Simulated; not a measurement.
**The Ga2S2 monolayer under a gate**

Aim: charge, voltage and capacitance of the Ga2S2 monolayer in a field-effect set-up.

Main program and level: unnamed code; plane-wave DFT, PBE-D3(BJ), built-in PAW.

## 1. The starting structure

The cell holds 4 atoms: 2 S and 2 Ga. Cell: a = 3.588 Å, b = 3.588 Å, c = 39.839 Å, α = 90.0°, β = 90.0°, γ = 120.0°. Vacuum lies along c.

## 2. Relaxation

The starting cell is a guess, so the in-plane lattice and the atoms are relaxed first, with the slab cut off from its images along the normal.

The input, input.yaml:

```yaml
crystal:
  lattice:
    - [3.588, 0.0, 0.0]
    - [-1.794, 3.1072991488, 0.0]
    - [0.0, 0.0, 39.83875161]
  atoms:
    - { symbol: S, position: [0.3333333333, 0.6666666667, 0.4442910303] }
    - { symbol: Ga, position: [0.0, 0.0, 0.4693765504] }
    - { symbol: Ga, position: [0.0, 0.0, 0.5306234496] }
    - { symbol: S, position: [0.3333333333, 0.6666666667, 0.5557089697] }
  periodic: [true, true, false]
kpoints:
  mp_grid: { grid: [12, 12, 1] }
hamiltonian:
  xc: pbe
  dispersion: d3bj
scf:
  occupations: { method: fermi_dirac, width: 0.05 }
  convergence: { dr2_threshold: 1.0e-09 }
relax:
  f_tol: 0.004
  max_steps: 90
  cell: {}
output:
  write_potential: true
  write_density: true
  volumetric_format: npy
```

On the command line:

```
$ dft run input.yaml --threads 4 --pin off --max-ram 16384MiB --backend cpu --events-out ev --progress --plain --runs-dir out
```

Numbers of over 12 decimals in the logs are rounded to 6 here.

Output:

```text
Warning: relax.cell: scf.convergence.dr2_threshold = 1e-9 eV is looser than the 1.91867183581e-10 eV advised for a relaxation that steers and ends on the stress (1e-10 eV for each atom of the cell: 4, times the square of relax.cell.stress_2d_tol = 0.05 N/m over 14.4 Å (the atoms' height at the walk's start and 5 Å past either face), 3.463e-2 GPa, over a crystal's default 0.05). What an SCF threshold leaves in a stress goes as its square root, and in the free energy as the threshold itself, and one threshold admits the most on a small cell: [figures from the program's tests cut] Set scf.convergence.dr2_threshold to 1.91867183581e-10 eV or tighter. [rest of the remark cut]
Engine: dft, aarch64-unknown-linux-gnu
Pseudopotentials: kind: paw
Pseudopotential: S, paw, valence charge 6, recommended cutoff 420 eV (normal), S.paw
Pseudopotential: Ga, paw, valence charge 13, recommended cutoff 420 eV (normal), Ga.paw
Functional definition: PBE
  parameter kappa = 0.804
  parameter beta = 0.066725
  exchange = pbe_x(kappa = kappa, mu = beta*pi^2/3)
  correlation = pbe_c(beta = beta)
Crystal: 4 atoms, lattice volume = 444.162 Å³
Basis set: ecut = 420 eV, 8527 PW (Γ), exchange–correlation on 48×48×540 points (8 copies of the dense FFT grid, shifted against one another)
Bands: 23, of which v1, the nominal top of the filled ones, is band 19 counted from 1 (18 counted from 0)
Symmetry: 12 space group operations
Space group: P-6m2 (ITA 187), of the structure as read, at distance tolerance 7.6e-5 Å
k-points: 19 of 144 (time reversal used)
Non-local potential: S, projectors of the file, l = 0: 2, l = 1: 2, l = 2: 2
Non-local potential: Ga, projectors of the file, l = 0: 2, l = 1: 2, l = 2: 3, l = 3: 1
PAW form: soft (Blöchl's): semilocal exchange-correlation on the pseudo side does not see the compensation charge
PAW one-centre angular grid: S, 110 points (default); XC on 64 Gauss nodes
PAW one-centre angular grid: Ga, 590 points (default); XC on 64 Gauss nodes
Initial density: superposition of atomic densities (neutral atoms: chi_scale 0, normalization atom), corrected by the library's trained network
Initial wavefunctions: pseudopotential atomic-orbital guess
Functional: x = pbe(κ = 0.804, μ = 0.219515), c = pbe(β = 0.066725)
SCF iter   1: F=—  HF=-9373.543439 eV  |F-HF|=—  |Δ(HF+E_count)|=         —  Δρ=8.86e-4  dr2=5.69e-3  ethr=1.77e-3  ⟨swp⟩=10.9  Hψ=3054  notcnv=0
preconditioner: auto → Resta (q_TF=auto, 1.811 Å⁻¹)  ε∞=1.6  [insulator: Δε(μ)=2.273 eV  Ē_g=14.325 eV  σ=0.050 eV  W_gap=1.00  n_scr=22 (ndim 8)  ℏωp=10.9 eV  f_vac=0.790  D(μ)=0.00/eV (n_scr^D=0)  ε∞_Penn≈1.6  vacuum switching on, ρ_ref=1.5e-2 e/Å³]
SCF iter   2: F=—  HF=-9373.543915 eV  |F-HF|=—  |Δ(HF+E_count)|=   4.76e-4  Δρ=3.53e-4  dr2=1.60e-3  ethr=1.50e-5  ⟨swp⟩=3.2  Hψ=1289  notcnv=0
SCF iter   3: F=—  HF=-9373.543972 eV  |F-HF|=—  |Δ(HF+E_count)|=   5.71e-5  Δρ=2.02e-4  dr2=1.50e-4  ethr=4.22e-6  ⟨swp⟩=3.6  Hψ=903  notcnv=0
SCF iter   4: F=—  HF=-9373.544445 eV  |F-HF|=—  |Δ(HF+E_count)|=   4.73e-4  Δρ=7.06e-5  dr2=1.57e-5  ethr=3.94e-7  ⟨swp⟩=3.5  Hψ=958  notcnv=0
SCF iter   5: F=—  HF=-9373.544602 eV  |F-HF|=—  |Δ(HF+E_count)|=   1.56e-4  Δρ=1.75e-5  dr2=1.06e-6  ethr=4.13e-8  ⟨swp⟩=3.2  Hψ=929  notcnv=0
SCF iter   6: F=—  HF=-9373.544615 eV  |F-HF|=—  |Δ(HF+E_count)|=   1.35e-5  Δρ=5.26e-6  dr2=1.29e-7  ethr=2.78e-9  ⟨swp⟩=2.8  Hψ=1035  notcnv=0
SCF iter   7: F=—  HF=-9373.544615 eV  |F-HF|=—  |Δ(HF+E_count)|=   7.51e-8  Δρ=1.60e-6  dr2=8.98e-9  ethr=3.39e-10  ⟨swp⟩=2.6  Hψ=937  notcnv=0
SCF iter   8: F=—  HF=-9373.544615 eV  |F-HF|=—  |Δ(HF+E_count)|=   1.19e-7  Δρ=4.60e-7  dr2=1.14e-9  ethr=2.63e-12  ⟨swp⟩=12.1  Hψ=3893  notcnv=0
SCF iter   9: F=-9373.544615 eV  HF=-9373.544615 eV  |F-HF|=4.71e-10  |Δ(HF+E_count)|=   4.91e-9  Δρ=7.57e-8  dr2=2.21e-11  ethr=2.63e-12  ⟨swp⟩=9.3  Hψ=2985  notcnv=0
SCF 1 converged in 9 iterations: F = -9373.544615 eV  dr2 = 2.21e-11
  greatest PAW one-centre occupation: 0.994 electrons in one spin orbital (limit 2), on the Ga atom at site 2 (counted from 0), in its partial waves of l = 2
relax step   1: F+E_penalty+E_count = -9373.54461517 eV  Δ(F+E_penalty+E_count) = +0.000e0 eV  max|allowed force component| = 8.357e-1 eV/Å  Δτ_max = 0.0000 Å  P = +2.402 N/m  Ω = 444.162 Å³  fix = [c, alpha, beta]  reactions: c +0.000 N/m  (9 SCF iters, accepted)
Crystal: 4 atoms, lattice volume = 439.226 Å³
Basis set: ecut = 420 eV, 8467 PW (Γ), exchange–correlation on 48×48×540 points (8 copies of the dense FFT grid, shifted against one another)
Initial density: handed on by an earlier stage of this run
Initial wavefunctions: those handed on with the density
iter 1 solved again at ethr=1.12e-4 eV; its pass at ethr=3.10e-3 eV (dr2=4.26e-2 eV) is discarded
SCF iter   1: F=—  HF=-9373.629958 eV  |F-HF|=—  |Δ(HF+E_count)|=         —  Δρ=2.27e-3  dr2=3.89e-2  ethr=1.12e-4  ⟨swp⟩=2.3  Hψ=3247  notcnv=0
preconditioner: auto → Resta (q_TF=auto, 1.814 Å⁻¹)  ε∞=1.6  [insulator: Δε(μ)=2.587 eV  Ē_g=14.154 eV  σ=0.050 eV  W_gap=1.00  n_scr=22 (ndim 8)  ℏωp=10.9 eV  f_vac=0.786  D(μ)=0.00/eV (n_scr^D=0)  ε∞_Penn≈1.6  vacuum switching on, ρ_ref=1.5e-2 e/Å³]
SCF iter   2: F=—  HF=-9373.623348 eV  |F-HF|=—  |Δ(HF+E_count)|=   6.61e-3  Δρ=1.13e-3  dr2=1.18e-2  ethr=1.02e-4  ⟨swp⟩=4.2  Hψ=976  notcnv=0
SCF iter   3: F=—  HF=-9373.621247 eV  |F-HF|=—  |Δ(HF+E_count)|=   2.10e-3  Δρ=6.73e-4  dr2=2.01e-3  ethr=3.11e-5  ⟨swp⟩=3.3  Hψ=824  notcnv=0
SCF iter   4: F=—  HF=-9373.620936 eV  |F-HF|=—  |Δ(HF+E_count)|=   3.11e-4  Δρ=2.60e-4  dr2=2.50e-4  ethr=5.30e-6  ⟨swp⟩=2.3  Hψ=790  notcnv=0
SCF iter   5: F=—  HF=-9373.620910 eV  |F-HF|=—  |Δ(HF+E_count)|=   2.61e-5  Δρ=5.23e-5  dr2=7.89e-6  ethr=6.57e-7  ⟨swp⟩=2.9  Hψ=930  notcnv=0
SCF iter   6: F=—  HF=-9373.620924 eV  |F-HF|=—  |Δ(HF+E_count)|=   1.41e-5  Δρ=1.06e-5  dr2=3.78e-7  ethr=2.08e-8  ⟨swp⟩=3.0  Hψ=1058  notcnv=0
SCF iter   7: F=—  HF=-9373.620937 eV  |F-HF|=—  |Δ(HF+E_count)|=   1.28e-5  Δρ=2.12e-6  dr2=1.95e-8  ethr=9.95e-10  ⟨swp⟩=2.3  Hψ=888  notcnv=0
SCF iter   8: F=—  HF=-9373.620937 eV  |F-HF|=—  |Δ(HF+E_count)|=   1.14e-9  Δρ=4.58e-7  dr2=1.06e-9  ethr=5.13e-11  ⟨swp⟩=2.9  Hψ=1088  notcnv=0
SCF iter   9: F=-9373.620937 eV  HF=-9373.620937 eV  |F-HF|=2.18e-11  |Δ(HF+E_count)|=  8.53e-10  Δρ=1.30e-7  dr2=6.55e-11  ethr=2.63e-12  ⟨swp⟩=10.2  Hψ=3274  notcnv=0
SCF 2 converged in 9 iterations: F = -9373.620937 eV  dr2 = 6.55e-11
  greatest PAW one-centre occupation: 0.995 electrons in one spin orbital (limit 2), on the Ga atom at site 2 (counted from 0), in its partial waves of l = 2
relax step   2: F+E_penalty+E_count = -9373.62093688 eV  Δ(F+E_penalty+E_count) = -7.632e-2 eV  max|allowed force component| = 1.184e-1 eV/Å  Δτ_max = 0.1027 Å  P = +0.918 N/m  Ω = 439.226 Å³  energy of the carried Pulay correction = +2.003e-4 eV  fix = [c, alpha, beta]  reactions: c +0.000 N/m  (9 SCF iters, accepted)
Crystal: 4 atoms, lattice volume = 442.866 Å³
iter 1 solved again at ethr=8.28e-7 eV; its pass at ethr=3.10e-3 eV (dr2=3.15e-4 eV) is discarded
SCF iter   1: F=—  HF=-9373.624394 eV  |F-HF|=—  |Δ(HF+E_count)|=         —  Δρ=2.10e-4  dr2=2.61e-4  ethr=8.28e-7  ⟨swp⟩=3.9  Hψ=3624  notcnv=0
preconditioner: auto → Resta (q_TF=auto, 1.812 Å⁻¹)  ε∞=1.6  [insulator: Δε(μ)=2.561 eV  Ē_g=14.128 eV  σ=0.050 eV  W_gap=1.00  n_scr=22 (ndim 8)  ℏωp=10.9 eV  f_vac=0.787  D(μ)=0.00/eV (n_scr^D=0)  ε∞_Penn≈1.6  vacuum switching on, ρ_ref=1.4e-2 e/Å³]
SCF iter   2: F=—  HF=-9373.624330 eV  |F-HF|=—  |Δ(HF+E_count)|=   6.36e-5  Δρ=9.16e-5  dr2=3.34e-5  ethr=6.87e-7  ⟨swp⟩=2.1  Hψ=582  notcnv=0
SCF iter   3: F=—  HF=-9373.624347 eV  |F-HF|=—  |Δ(HF+E_count)|=   1.74e-5  Δρ=3.45e-5  dr2=1.73e-5  ethr=8.79e-8  ⟨swp⟩=2.9  Hψ=899  notcnv=0
SCF iter   4: F=—  HF=-9373.624347 eV  |F-HF|=—  |Δ(HF+E_count)|=   4.20e-7  Δρ=1.68e-5  dr2=1.92e-6  ethr=4.56e-8  ⟨swp⟩=2.6  Hψ=612  notcnv=0
SCF iter   5: F=—  HF=-9373.624362 eV  |F-HF|=—  |Δ(HF+E_count)|=   1.53e-5  Δρ=4.43e-6  dr2=6.73e-8  ethr=5.05e-9  ⟨swp⟩=3.2  Hψ=905  notcnv=0
SCF iter   6: F=—  HF=-9373.624362 eV  |F-HF|=—  |Δ(HF+E_count)|=   6.96e-8  Δρ=1.44e-6  dr2=6.60e-9  ethr=1.77e-10  ⟨swp⟩=3.5  Hψ=1016  notcnv=0
SCF iter   7: F=-9373.624362 eV  HF=-9373.624362 eV  |F-HF|=4.80e-10  |Δ(HF+E_count)|=   5.50e-9  Δρ=3.64e-7  dr2=4.69e-10  ethr=2.63e-12  ⟨swp⟩=10.7  Hψ=3679  notcnv=0
SCF 3 converged in 7 iterations: F = -9373.624362 eV  dr2 = 4.69e-10
  greatest PAW one-centre occupation: 0.995 electrons in one spin orbital (limit 2), on the Ga atom at site 1 (counted from 0), in its partial waves of l = 2
relax step   3: F+E_penalty+E_count = -9373.62436226 eV  Δ(F+E_penalty+E_count) = -3.425e-3 eV  max|allowed force component| = 2.174e-2 eV/Å  Δτ_max = 0.0024 Å  P = +0.301 N/m  Ω = 442.866 Å³  energy of the carried Pulay correction = +5.238e-5 eV  fix = [c, alpha, beta]  reactions: c +0.000 N/m  (7 SCF iters, accepted)
[...]
relax step   4: F+E_penalty+E_count = -9373.62469999 eV  Δ(F+E_penalty+E_count) = -3.377e-4 eV  max|allowed force component| = 2.148e-2 eV/Å  Δτ_max = 0.0014 Å  P = -0.011 N/m  Ω = 445.120 Å³  energy of the carried Pulay correction = -3.862e-5 eV  fix = [c, alpha, beta]  reactions: c -0.000 N/m  (7 SCF iters, accepted)
[...]
relax step   5: F+E_penalty+E_count = -9373.62473820 eV  Δ(F+E_penalty+E_count) = -3.821e-5 eV  max|allowed force component| = 1.552e-3 eV/Å  Δτ_max = 0.0014 Å  P = +0.001 N/m  Ω = 444.979 Å³  energy of the carried Pulay correction = -3.296e-5 eV  fix = [c, alpha, beta]  reactions: c +0.000 N/m  (6 SCF iters, accepted)
Basis set: ecut = 420 eV, 8557 PW (Γ), exchange–correlation on 50×50×540 points (8 copies of the dense FFT grid, shifted against one another)
Initial wavefunctions: pseudopotential atomic-orbital guess (no wavefunctions were taken with the density)
iter 1 solved again at ethr=1.67e-7 eV; its pass at ethr=3.10e-3 eV (dr2=6.36e-5 eV) is discarded
SCF iter   1: F=—  HF=-9373.623374 eV  |F-HF|=—  |Δ(HF+E_count)|=         —  Δρ=4.63e-5  dr2=2.01e-7  ethr=1.67e-7  ⟨swp⟩=5.7  Hψ=5121  notcnv=0
preconditioner: auto → Resta (q_TF=auto, 1.811 Å⁻¹)  ε∞=1.6  [insulator: Δε(μ)=2.542 eV  Ē_g=14.117 eV  σ=0.050 eV  W_gap=1.00  n_scr=22 (ndim 8)  ℏωp=10.9 eV  f_vac=0.787  D(μ)=0.00/eV (n_scr^D=0)  ε∞_Penn≈1.6  vacuum switching on, ρ_ref=1.4e-2 e/Å³]
SCF iter   2: F=—  HF=-9373.624256 eV  |F-HF|=—  |Δ(HF+E_count)|=   8.82e-4  Δρ=2.32e-5  dr2=5.06e-8  ethr=5.29e-10  ⟨swp⟩=3.8  Hψ=1218  notcnv=0
SCF iter   3: F=—  HF=-9373.624758 eV  |F-HF|=—  |Δ(HF+E_count)|=   5.02e-4  Δρ=2.31e-6  dr2=2.27e-8  ethr=1.33e-10  ⟨swp⟩=3.0  Hψ=890  notcnv=0
SCF iter   4: F=-9373.624766 eV  HF=-9373.624765 eV  |F-HF|=4.99e-7  |Δ(HF+E_count)|=   7.36e-6  Δρ=4.33e-7  dr2=7.46e-10  ethr=2.63e-12  ⟨swp⟩=14.4  Hψ=4757  notcnv=0
SCF 6 converged in 4 iterations: F = -9373.624766 eV  dr2 = 7.46e-10
relax step   6: F+E_penalty+E_count = -9373.62476556 eV  Δ(F+E_penalty+E_count) = -2.736e-5 eV  max|allowed force component| = 1.553e-3 eV/Å  Δτ_max = 0.0000 Å  P = +0.000 N/m  Ω = 444.979 Å³  fix = [c, alpha, beta]  reactions: c +0.000 N/m  stress off target by 1.67e-4 N/m on what of the cell is left free  SCF on the basis re-selected at this cell (its energy is not comparable with the rows above)  (4 SCF iters)
basis re-selected at this cell: Δ(F+E_penalty+E_count) = -2.736e-5 eV, ΔP = -0.001 N/m vs the last step (what re-selecting the basis moved, of the pressure what is left beyond the Pulay correction that the steps carried, after the strain that the cell walked since its last selection, with what the two solves' SCF thresholds leave and, on support functions, any second-order correction that the steps lacked; it is no measure of the basis error at this ecutwfc). The dense FFT grid was sized anew with the basis: this SCF ran on 25×25×270 points, the steps before it on 24×24×270, so part of this shift can come from that change (see relax.cell in the input reference). [rest of the remark cut]
WARN: The output density's exchange-correlation potential varies sharply where the density is thin. Do not read a vacuum level from v_tot or v_xc, or from such a field of the output density. On a cell that repeats whose density bears no net charge and no dipole along the vacuum's axis use v_es (v_loc + v_h of the components); under efield.dipole_correction with no amplitude use v_es + v_field, which holds any externa [...]
SCF converged after 4 iterations
Free energy (F): -9373.624766 eV
Harris-Foulkes:  -9373.624765 eV  (|F-HF|=4.99e-7)
Internal energy: -9373.624766 eV  (E = F + TS)
E sigma→0 (E₀):  -9373.624766 eV
Fermi energy:    -4.965057 eV
--- Per-component energies (eV) ---
  E_band       = -608.953000
  E_kinetic    = 443.771568
  E_local      = -97741.915075  (includes V_loc(G=0)·N_el)
  E_nonlocal   = 907.604686
  E_hartree    = 48452.645085
  E_xc         = -331.517807
  E_vxc        = -289.641849  (∫ρ·V_xc dr)
  E_paw        = -5179.312961  (= ΣΔE_a)
  E_vpaw       = -834.066421  (= ΣTr[D̂ρ^β])
  E_aug_tail   = -0.000219  (compensation charges beyond the density's cutoff)
  E_ewald      = 44075.939565
  E_disp       = -0.839607  (pairwise vdW)
  E_smearing   = -0.000000  (= −TS)
  E_closure    = 0.000000  (closes the sum)
  Σ components = -9373.624766   (vs F -9373.624766, Δ=0.00e0)
--- Forces (eV/Å), atoms counted from 1 ---
  atom   1  S      0.00000000    -0.00000000    -0.00018583
  atom   2  Ga    -0.00000000     0.00000000     0.00155339
  atom   3  Ga    -0.00000000     0.00000000    -0.00155339
  atom   4  S      0.00000000    -0.00000000     0.00018583
  max |Σ_I F_I| component: 3.97e-17 eV/Å
--- 2D stress c σ (N/m, compression-positive) ---
        0.000167      -0.000000      -0.000000
       -0.000000       0.000167      -0.000000
       -0.000000      -0.000000       0.000000
  P = ½ c Tr σ = 0.0002 N/m
--- Band table (eV; the first three rows and the last of 19) ---
  k-point 0: bands = [... 15 lower, -7.0805, -6.9836, -6.9836, -6.3758, -3.6610, -2.5903, -0.8732, -0.8732]
  k-point 1: bands = [... 15 lower, -7.4647, -7.1928, -7.0832, -6.3073, -3.2631, -2.2100, -1.2121, -0.7392]
  k-point 2: bands = [... 15 lower, -8.2795, -7.4736, -7.3345, -6.2712, -2.7160, -2.3532, -0.9703, -0.4841]
  k-point 18: bands = [... 15 lower, -9.9913, -8.4468, -7.8179, -7.6194, -3.5198, -2.3748, -1.2698, -0.4685]
--- Relaxed structure (5 steps of the walk, 5 accepted, 1 SCFs on fresh bases) ---
  F+E_penalty+E_count = -9373.62476556 eV   max|allowed force component| = 1.553e-3 eV/Å   (the final SCF, on the basis selected at the relaxed cell)
  cell:  # Å, volume = 444.9792 Å³
    - [3.591300, 1.8318089721969194e-19, 0]
    - [-1.795650, 3.110157, 0]
    - [0, 0, 39.83875161]
  atoms:
    - { symbol: S, position: [0.333333, 0.666667, 0.441821] }
    - { symbol: Ga, position: [0, -3.700743415524894e-17, 0.469246] }
    - { symbol: Ga, position: [0, -3.700743415524894e-17, 0.530754] }
    - { symbol: S, position: [0.333333, 0.666667, 0.558179] }
```

Elapsed: 32 s, on 4 threads of Arm Neoverse V1, shared host; peak memory 0.75 GiB.

Step by step:

```csv
step,energy less that of the first step (eV),largest force component (eV/Å),volume (Å³)
1,0.0000,0.8357,444.16
2,-0.0763,0.1184,439.23
3,-0.0797,0.0217,442.87
4,-0.0801,0.0215,445.12
5,-0.0801,0.0016,444.98
6*,-0.0802,0.0016,444.98
```

Relaxation steps marked * repeat the geometry before them on a plane-wave basis chosen anew for their cell, so energy and pressure can jump there.

The run keeps the 12 symmetry operations that it works with, so distortions that break them were not tested.

```csv
cell as run,before,after,change
a (Å),3.588,3.591,+0.1 %
b (Å),3.588,3.591,+0.1 %
```

The atoms that moved most (Å, along periodic axes as changes of fractional coordinates times the final cell, across vacuum about the mean position):

```
atom     dx     dy      dz  length
  S1  0.000  0.000  -0.098   0.098
  S4  0.000  0.000   0.098   0.098
 Ga2  0.000  0.000  -0.005   0.005
 Ga3  0.000  0.000   0.005   0.005
```

The relaxed structure:

```cif
data_structure
_symmetry_space_group_name_H-M 'P 1'
_symmetry_Int_Tables_number 1
_cell_length_a 3.5913
_cell_length_b 3.5913
_cell_length_c 39.8388
_cell_angle_alpha 90.000
_cell_angle_beta 90.000
_cell_angle_gamma 120.000
_cell_volume 444.98
loop_
_atom_site_label
_atom_site_type_symbol
_atom_site_fract_x
_atom_site_fract_y
_atom_site_fract_z
_atom_site_occupancy
S1 S 0.33333 0.66667 0.44182 1
Ga2 Ga 0.00000 0.00000 0.46925 1
Ga3 Ga 0.00000 0.00000 0.53075 1
S4 S 0.33333 0.66667 0.55818 1
```

Numbers from this step:

```
gap on the k-mesh : 2.542 eV
```

The lattice constant a goes from 3.588 to 3.591 Å.

(Part 1 of 3 ends here.)

[Logs are printed without paths, hosts, clocks, repeated set-up lines and the standing remarks that a program may print on its own settings, such as how far it seeks lower states.]

[Hosts, paths, dates, database ids (printed as entryN), source tags and the programs' standing remarks are cut or masked in the printed files.]

[Maps of the electrostatic potential energy from the program leave out the sawtooth potential of an applied field or a dipole correction, so their vacuum need not be flat; planar profiles and work functions include it.]
